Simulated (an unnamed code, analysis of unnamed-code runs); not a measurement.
# Zn3SbN3 (Cm), nudged elastic band: H transfer from N to N (q = +1)

Wanted: path and barrier of a jump of H in Zn3SbN3 (Cm) at charge +1. The case: H transfer from N to N, in a cell of 56 host atoms with 1 H put in.

Calculated with the unnamed code; plane-wave PAW DFT, PBEsol; nudged elastic band between two relaxed defect structures at fixed charge in a uniform background.

## (1) Set-up

The cell holds 57 atoms: 24 Zn, 8 Sb, 24 N and 1 H. Cell: a = 9.402 Å, b = 9.402 Å, c = 11.075 Å, α = 114.5°, β = 114.5°, γ = 88.1°. It derives from Zn3SbN3 (space group Cm). Nearest the centre at fractional (0.412, 0.412, 0.350): H57 at 0.51 Å, Sb4 at 1.37 Å, N33 at 1.54 Å, N20 at 1.54 Å, Zn3 at 2.46 Å, Zn2 at 2.46 Å, Zn31 at 2.65 Å, Zn16 at 2.65 Å. The cell carries charge +1.

As a file:

```xyz
57
Lattice="6.7597 -6.5343 0.0061 6.7597 6.5343 0.0061 -6.3964 0.0000 9.0407" Properties=species:S:1:pos:R:3 pbc="T T T"
Zn   -0.4041    0.0000    3.9840
Zn    1.6064   -1.4483    2.1727
Zn    1.6064    1.4483    2.1727
Sb    3.1510    0.0000    4.5261
N    -0.0531    1.7319    3.1623
N    -0.0531   -1.7319    3.1623
N     1.4415    0.0000    0.8548
Zn   -3.6023    0.0000    8.5043
Zn   -1.5918   -1.4483    6.6930
Zn   -1.5918    1.4483    6.6930
Sb   -0.0471    0.0000    9.0464
N    -3.2513    1.7319    7.6827
N    -3.2513   -1.7319    7.6827
N    -1.7566    0.0000    5.3751
Zn    2.9758    3.2672    3.9871
Zn    4.9862    1.8189    2.1758
Zn    4.9862    4.7155    2.1758
Sb    6.5309    3.2672    4.5292
N     3.3267    4.9991    3.1654
N     3.3267    1.5352    3.1654
N     4.8214    3.2672    0.8578
Zn   -0.2224    3.2672    8.5074
Zn    1.7880    1.8189    6.6961
Zn    1.7880    4.7155    6.6961
Sb    3.3327    3.2672    9.0495
N     0.1286    4.9991    7.6857
N     0.1286    1.5352    7.6857
N     1.6232    3.2672    5.3782
Zn    2.9758   -3.2672    3.9871
Zn    4.9862   -4.7155    2.1758
Zn    4.9862   -1.8189    2.1758
Sb    6.5309   -3.2672    4.5292
N     3.3267   -1.5352    3.1654
N     3.3267   -4.9991    3.1654
N     4.8214   -3.2672    0.8578
Zn   -0.2224   -3.2672    8.5074
Zn    1.7880   -4.7155    6.6961
Zn    1.7880   -1.8189    6.6961
Sb    3.3327   -3.2672    9.0495
N     0.1286   -1.5352    7.6857
N     0.1286   -4.9991    7.6857
N     1.6232   -3.2672    5.3782
Zn    6.3557    0.0000    3.9901
Zn    8.3661   -1.4483    2.1788
Zn    8.3661    1.4483    2.1788
Sb    9.9108    0.0000    4.5322
N     6.7066    1.7319    3.1684
N     6.7066   -1.7319    3.1684
N     8.2013    0.0000    0.8609
Zn    3.1575    0.0000    8.5105
Zn    5.1679   -1.4483    6.6992
Zn    5.1679    1.4483    6.6992
Sb    6.7126    0.0000    9.0526
N     3.5084    1.7319    7.6888
N     3.5084   -1.7319    7.6888
N     5.0031    0.0000    5.3812
H     3.3272   -0.5073    3.1698
```

The cell's shortest repeat is 9.4 Å.

## (2) Relaxation of the start point, charge +1

A barrier is counted from a minimum, so both ends are relaxed first. Small random displacements break the symmetry of the ideal sites, so that the defect can distort if it gains by it. The charge of +1 is set by the electron count, and a uniform background keeps the cell neutral.

Input file qp1.start/input.yaml:

```yaml
crystal:
  lattice:
    - [6.75971426, -6.53433939, 0.00612541]
    - [6.75971426, 6.53433939, 0.00612541]
    - [-6.39637934, 0.0, 9.04065438]
  atoms:
    - { symbol: Zn, position: [0.17849326, 0.17849326, 0.44043488] }
    - { symbol: Zn, position: [0.34319894, 0.12155238, 0.24001245] }
    - { symbol: Zn, position: [0.12155238, 0.34319894, 0.24001245] }
    - { symbol: Sb, position: [0.46963901, 0.46963901, 0.50000293] }
    - { symbol: "N", position: [0.02893677, 0.29398648, 0.34957044] }
    - { symbol: "N", position: [0.29398648, 0.02893677, 0.34957044] }
    - { symbol: "N", position: [0.15126316, 0.15126316, 0.09434241] }
    - { symbol: Zn, position: [0.17849326, 0.17849326, 0.94043488] }
    - { symbol: Zn, position: [0.34319894, 0.12155238, 0.74001245] }
    - { symbol: Zn, position: [0.12155238, 0.34319894, 0.74001245] }
    - { symbol: Sb, position: [0.46963901, 0.46963901, 1.00000293] }
    - { symbol: "N", position: [0.02893677, 0.29398648, 0.84957044] }
    - { symbol: "N", position: [0.29398648, 0.02893677, 0.84957044] }
    - { symbol: "N", position: [0.15126316, 0.15126316, 0.59434241] }
    - { symbol: Zn, position: [0.17849326, 0.67849326, 0.44043488] }
    - { symbol: Zn, position: [0.34319894, 0.62155238, 0.24001245] }
    - { symbol: Zn, position: [0.12155238, 0.84319894, 0.24001245] }
    - { symbol: Sb, position: [0.46963901, 0.96963901, 0.50000293] }
    - { symbol: "N", position: [0.02893677, 0.79398648, 0.34957044] }
    - { symbol: "N", position: [0.29398648, 0.52893677, 0.34957044] }
    - { symbol: "N", position: [0.15126316, 0.65126316, 0.09434241] }
    - { symbol: Zn, position: [0.17849326, 0.67849326, 0.94043488] }
    - { symbol: Zn, position: [0.34319894, 0.62155238, 0.74001245] }
    - { symbol: Zn, position: [0.12155238, 0.84319894, 0.74001245] }
    - { symbol: Sb, position: [0.46963901, 0.96963901, 1.00000293] }
    - { symbol: "N", position: [0.02893677, 0.79398648, 0.84957044] }
    - { symbol: "N", position: [0.29398648, 0.52893677, 0.84957044] }
    - { symbol: "N", position: [0.15126316, 0.65126316, 0.59434241] }
    - { symbol: Zn, position: [0.67849326, 0.17849326, 0.44043488] }
    - { symbol: Zn, position: [0.84319894, 0.12155238, 0.24001245] }
    - { symbol: Zn, position: [0.62155238, 0.34319894, 0.24001245] }
    - { symbol: Sb, position: [0.96963901, 0.46963901, 0.50000293] }
    - { symbol: "N", position: [0.52893677, 0.29398648, 0.34957044] }
    - { symbol: "N", position: [0.79398648, 0.02893677, 0.34957044] }
    - { symbol: "N", position: [0.65126316, 0.15126316, 0.09434241] }
    - { symbol: Zn, position: [0.67849326, 0.17849326, 0.94043488] }
    - { symbol: Zn, position: [0.84319894, 0.12155238, 0.74001245] }
    - { symbol: Zn, position: [0.62155238, 0.34319894, 0.74001245] }
    - { symbol: Sb, position: [0.96963901, 0.46963901, 1.00000293] }
    - { symbol: "N", position: [0.52893677, 0.29398648, 0.84957044] }
    - { symbol: "N", position: [0.79398648, 0.02893677, 0.84957044] }
    - { symbol: "N", position: [0.65126316, 0.15126316, 0.59434241] }
    - { symbol: Zn, position: [0.67849326, 0.67849326, 0.44043488] }
    - { symbol: Zn, position: [0.84319894, 0.62155238, 0.24001245] }
    - { symbol: Zn, position: [0.62155238, 0.84319894, 0.24001245] }
    - { symbol: Sb, position: [0.96963901, 0.96963901, 0.50000293] }
    - { symbol: "N", position: [0.52893677, 0.79398648, 0.34957044] }
    - { symbol: "N", position: [0.79398648, 0.52893677, 0.34957044] }
    - { symbol: "N", position: [0.65126316, 0.65126316, 0.09434241] }
    - { symbol: Zn, position: [0.67849326, 0.67849326, 0.94043488] }
    - { symbol: Zn, position: [0.84319894, 0.62155238, 0.74001245] }
    - { symbol: Zn, position: [0.62155238, 0.84319894, 0.74001245] }
    - { symbol: Sb, position: [0.96963901, 0.96963901, 1.00000293] }
    - { symbol: "N", position: [0.52893677, 0.79398648, 0.84957044] }
    - { symbol: "N", position: [0.79398648, 0.52893677, 0.84957044] }
    - { symbol: "N", position: [0.65126316, 0.65126316, 0.59434241] }
    - { symbol: H, position: [0.450541, 0.372911, 0.350058] }
total_charge: 1
basis:
  ecutwfc: 420
  xc_grid: 2
hamiltonian:
  xc: pbesol
kpoints:
  mp_grid: { grid: [1, 1, 1], shift: [0.25, 0.25, 0.25] }
scf:
  occupations: { method: fixed }
  max_iter: 120
output:
  forces: true
relax:
  f_tol: 0.02
  max_steps: 70
  random_displacement: { amplitude: 0.03, seed: 5154 }
```

Run with:

```
dft run input.yaml --threads 32 --pin off --max-ram 84787MiB --backend cuda --events-out ev --progress --plain --runs-dir out --max-vram 78GiB
```

Numbers of over 12 decimals in the logs are rounded to 6 here.

The log of the run:

```text
[... repeated set-up lines and file paths are left out, and long positions are rounded to six places ...]
The last accepted step is kept in <dir> (removed where the run ends without a failure and the disk answers)
Engine: dft, aarch64-unknown-linux-gnu
Pseudopotentials: kind: paw
Pseudopotential: Zn, paw, valence charge 12, recommended cutoff 420 eV (normal), Zn.paw
Pseudopotential: Sb, paw, valence charge 15, recommended cutoff 420 eV (normal), Sb.paw
Pseudopotential: N, paw, valence charge 5, recommended cutoff 420 eV (normal), N.paw
Pseudopotential: H, paw, valence charge 1, recommended cutoff 420 eV (normal), H.paw
Functional definition: PBEsol
  exchange = pbesol_x
  correlation = pbesol_c
[...]
Crystal: 57 atoms, lattice volume = 799.168 Å³
Basis set: ecut = 420 eV, 15649 PW (Γ), exchange–correlation on 128×128×150 points (8 copies of the dense FFT grid, shifted against one another)
Bands: 321, of which v1, the nominal top of the filled ones, is band 264 counted from 1 (263 counted from 0)
Symmetry: 1 space group operations
k-points: 1
Non-local potential: Zn, projectors of the file, l = 0: 2, l = 1: 2, l = 2: 3, l = 3: 1
Non-local potential: Sb, projectors of the file, l = 0: 2, l = 1: 2, l = 2: 2, l = 3: 2
Non-local potential: N, projectors of the file, l = 0: 2, l = 1: 2, l = 2: 1
Non-local potential: H, projectors of the file, l = 0: 2, l = 1: 1
PAW form: soft (Blöchl's): semilocal exchange-correlation on the pseudo side does not see the compensation charge
PAW frozen core: Zn, regenerated for the run's functional, and the local potential with it (the file was generated under x = pbe(κ = 0.804, μ = 0.219515), c = pbe(β = 0.066725))
PAW frozen core: Sb, regenerated for the run's functional, and the local potential with it (the file was generated under x = pbe(κ = 0.804, μ = 0.219515), c = pbe(β = 0.066725))
PAW frozen core: N, regenerated for the run's functional, and the local potential with it (the file was generated under x = pbe(κ = 0.804, μ = 0.219515), c = pbe(β = 0.066725))
PAW one-centre angular grid: Zn, 590 points (default); XC on 64 Gauss nodes
PAW one-centre angular grid: Sb, 590 points (default); XC on 64 Gauss nodes
PAW one-centre angular grid: N, 110 points (default); XC on 64 Gauss nodes
PAW one-centre angular grid: H, 110 points (default); XC on 64 Gauss nodes
Initial density: superposition of atomic densities (neutral atoms scaled as one to the charged cell's electrons: chi_scale 0, normalization atom), corrected by the library's trained network
Initial wavefunctions: pseudopotential atomic-orbital guess
[...]
Functional: x = pbesol(κ = 0.804, μ = 0.123457), c = pbesol(β = 0.046)
SCF iter   1: F=—  HF=-139108.194590 eV  |F-HF|=—  |Δ(HF+E_count)|=         —  Δρ=1.21e-2  dr2=1.30e0  ethr=1.77e-3  ⟨swp⟩=5.0  Hψ=1074  notcnv=0  defer=55
preconditioner: auto → Resta (q_TF=auto, 2.546 Å⁻¹)  ε∞=5.4  [insulator: Δε(μ)=1.709 eV  Ē_g=14.320 eV  n_scr=226 (ndim 8)  ℏωp=30.2 eV  f_vac=0.020  ε∞_Penn≈5.4]
SCF iter   2: F=—  HF=-139107.874507 eV  |F-HF|=—  |Δ(HF+E_count)|=   3.20e-1  Δρ=2.80e-3  dr2=8.70e-2  ethr=2.46e-4  ⟨swp⟩=3.0  Hψ=579  notcnv=0  defer=55
[...]
SCF iter   8: F=-139107.843333 eV  HF=-139107.843336 eV  |F-HF|=3.32e-6  |Δ(HF+E_count)|=   1.57e-5  Δρ=2.54e-5  dr2=6.25e-6  ethr=1.89e-9  ⟨swp⟩=4.0  Hψ=1067  notcnv=0
SCF 1 converged in 8 iterations: F = -139107.843333 eV  dr2 = 6.25e-6
  greatest PAW one-centre occupation: 0.998 electrons in one spin orbital (limit 2), on the Sb atom at site 3 (counted from 0), in its partial waves of l = 2
relax step   1: F+E_penalty+E_count = -139107.84333250 eV  Δ(F+E_penalty+E_count) = +0.000e0 eV  max|allowed force component| = 1.089e1 eV/Å  Δτ_max = 0.0000 Å  (8 SCF iters, dr2 threshold 1.00e-5 eV, accepted)
[... the SCF cycles and remarks between the steps are left out from here to the last step ...]
relax step   2: F+E_penalty+E_count = -139110.30439906 eV  Δ(F+E_penalty+E_count) = -2.461e0 eV  max|allowed force component| = 3.005e0 eV/Å  Δτ_max = 0.1808 Å  (7 SCF iters, dr2 threshold 1.00e-4 eV, accepted)
relax step   5: F+E_penalty+E_count = -139111.34180131 eV  Δ(F+E_penalty+E_count) = -1.650e-1 eV  max|allowed force component| = 3.927e-1 eV/Å  Δτ_max = 0.2000 Å  (6 SCF iters, dr2 threshold 1.00e-4 eV, accepted)
relax step   8: F+E_penalty+E_count = -139111.43163564 eV  Δ(F+E_penalty+E_count) = -1.866e-2 eV  max|allowed force component| = 2.716e-1 eV/Å  Δτ_max = 0.0770 Å  (6 SCF iters, dr2 threshold 1.62e-5 eV, accepted)
relax step  11: F+E_penalty+E_count = -139111.57229826 eV  Δ(F+E_penalty+E_count) = -5.899e-2 eV  max|allowed force component| = 1.474e-1 eV/Å  Δτ_max = 0.2000 Å  (6 SCF iters, dr2 threshold 1.00e-4 eV, accepted)
[...]
SCF 13 converged in 9 iterations: F = -139111.579253 eV  dr2 = 4.07e-8
[...]
relax step  14: F+E_penalty+E_count = -139111.58024284 eV  Δ(F+E_penalty+E_count) = -9.901e-4 eV  max|allowed force component| = 5.204e-2 eV/Å  Δτ_max = 0.0218 Å  (7 SCF iters, accepted)
[...]
SCF 16 converged in 2 iterations: F = -139111.581153 eV  dr2 = 3.17e-8
[...]
atoms:
    - { symbol: Zn, position: [0.175556, 0.180316, 0.443450] }
    - { symbol: Zn, position: [0.327629, 0.113125, 0.238732] }
    - { symbol: Zn, position: [0.117729, 0.343005, 0.241508] }
    - { symbol: Sb, position: [0.462117, 0.476867, 0.512425] }
    - { symbol: N, position: [0.023990, 0.294789, 0.351353] }
    - { symbol: N, position: [0.289367, 0.027262, 0.354557] }
    - { symbol: N, position: [0.148138, 0.153548, 0.094480] }
    - { symbol: Zn, position: [0.175617, 0.179493, 0.940895] }
    - { symbol: Zn, position: [0.338560, 0.122798, 0.741127] }
    - { symbol: Zn, position: [0.119443, 0.345270, 0.745053] }
    - { symbol: Sb, position: [0.469245, 0.471921, 1.001365] }
    - { symbol: N, position: [0.025199, 0.294942, 0.852415] }
    - { symbol: N, position: [0.291970, 0.030034, 0.852044] }
    - { symbol: N, position: [0.149203, 0.156851, 0.598002] }
    - { symbol: Zn, position: [0.176899, 0.681297, 0.444322] }
    - { symbol: Zn, position: [0.337977, 0.624601, 0.245133] }
    - { symbol: Zn, position: [0.118647, 0.842388, 0.243240] }
    - { symbol: Sb, position: [0.470292, 0.972763, 0.504448] }
    - { symbol: N, position: [0.029304, 0.799208, 0.357250] }
    - { symbol: N, position: [0.291129, 0.528228, 0.353883] }
    - { symbol: N, position: [0.149066, 0.652828, 0.097927] }
    - { symbol: Zn, position: [0.175574, 0.679714, 0.944582] }
    - { symbol: Zn, position: [0.341596, 0.623373, 0.745706] }
    - { symbol: Zn, position: [0.120759, 0.843357, 0.744166] }
    - { symbol: Sb, position: [0.468254, 0.971505, 1.001743] }
    - { symbol: N, position: [0.025894, 0.792961, 0.851690] }
    - { symbol: N, position: [0.291316, 0.530676, 0.854147] }
    - { symbol: N, position: [0.153600, 0.653993, 0.598968] }
    - { symbol: Zn, position: [0.678290, 0.178492, 0.437803] }
    - { symbol: Zn, position: [0.847709, 0.110279, 0.238666] }
    - { symbol: Zn, position: [0.680034, 0.350524, 0.208072] }
    - { symbol: Sb, position: [0.973623, 0.472543, 0.508147] }
    - { symbol: N, position: [0.513096, 0.288428, 0.358131] }
    - { symbol: N, position: [0.791360, 0.027146, 0.349563] }
    - { symbol: N, position: [0.659653, 0.140216, 0.085406] }
    - { symbol: Zn, position: [0.673435, 0.171496, 0.925401] }
    - { symbol: Zn, position: [0.840733, 0.121033, 0.735854] }
    - { symbol: Zn, position: [0.620036, 0.343313, 0.740246] }
    - { symbol: Sb, position: [0.966965, 0.470483, 1.003077] }
    - { symbol: N, position: [0.524485, 0.294308, 0.848182] }
    - { symbol: N, position: [0.791494, 0.023147, 0.842297] }
    - { symbol: N, position: [0.649720, 0.155266, 0.592269] }
    - { symbol: Zn, position: [0.671284, 0.677243, 0.441926] }
    - { symbol: Zn, position: [0.843515, 0.632707, 0.242567] }
    - { symbol: Zn, position: [0.617974, 0.842621, 0.242552] }
    - { symbol: Sb, position: [0.968625, 0.974860, 0.505804] }
    - { symbol: N, position: [0.524879, 0.793761, 0.351802] }
    - { symbol: N, position: [0.801154, 0.541750, 0.360559] }
    - { symbol: N, position: [0.650553, 0.655178, 0.095747] }
    - { symbol: Zn, position: [0.678052, 0.681117, 0.942095] }
    - { symbol: Zn, position: [0.840499, 0.620832, 0.742281] }
    - { symbol: Zn, position: [0.617631, 0.841180, 0.739563] }
    - { symbol: Sb, position: [0.965508, 0.971001, 0.999049] }
    - { symbol: N, position: [0.526136, 0.794825, 0.851574] }
    - { symbol: N, position: [0.791477, 0.528854, 0.852224] }
    - { symbol: N, position: [0.648383, 0.648377, 0.595644] }
    - { symbol: H, position: [0.508891, 0.333506, 0.285989] }
```

Wall time 8.8 s (1 × NVIDIA GB200 with 32 threads of Arm Neoverse V2, shared host); peak memory 1.3 GiB; 41 s of CPU time.

Relaxation path:

```tsv
step	energy less that of the first step (eV)	largest force component (eV/Å)
1	0.0000	10.8921
2	-2.4611	3.0046
3	-3.0331	1.7403
4	-3.3335	0.8726
5	-3.4985	0.3927
6	-3.5501	0.3528
7	-3.5696	0.2120
8	-3.5883	0.2716
9	-3.6301	0.4682
10	-3.6700	0.9125
11	-3.7290	0.1474
12	-3.7088	0.1987
13	-3.7359	0.0621
14	-3.7369	0.0520
15	-3.7378	0.0065
16	-3.7378	0.0065
```

Relaxation step 12 was tried and not accepted.

The atoms that moved most (Å, from the sites as typed, ahead of the random displacement, the mean shift of all atoms taken out):

```tsv
atom	dx	dy	dz	length
H57	0.541	-0.641	-0.582	1.021
Zn31	0.653	-0.337	-0.291	0.790
N33	-0.196	0.065	0.075	0.219
Sb4	-0.078	0.094	0.110	0.164
N35	0.043	-0.129	-0.083	0.160
Zn2	-0.150	0.044	-0.014	0.157
Zn36	0.018	-0.015	-0.138	0.140
N48	0.068	0.035	0.097	0.124
```

Neighbours of H57 at the end:

```tsv
atom	distance (Å)
N33	1.036
Zn31	2.155
Zn2	2.464
Sb4	2.524
Zn29	2.672
N20	2.827
N48	3.034
Zn43	3.046
N35	3.055
```

This step gave:

```yaml
free_energy: -139111.5812 eV
r_m_s_move_of_the_farther_half_of_the_atoms: 0.05624 Å
largest_move_from_the_ideal_geometry_of_this_structure_a_common_shift_of_the_far_atoms_taken_out: 1.045 Å
```

The relaxation gained 3.738 eV and ended with a largest force component of 0.0065 eV/Å.

(Part 1 of 5 ends here.)

[Logs are printed without paths, hosts, clocks, repeated set-up lines and the standing remarks that a program may print on its own settings, such as how far it seeks lower states.]

[Hosts, paths, dates, database ids (printed as entryN), source tags and the programs' standing remarks are cut or masked in the printed files.]
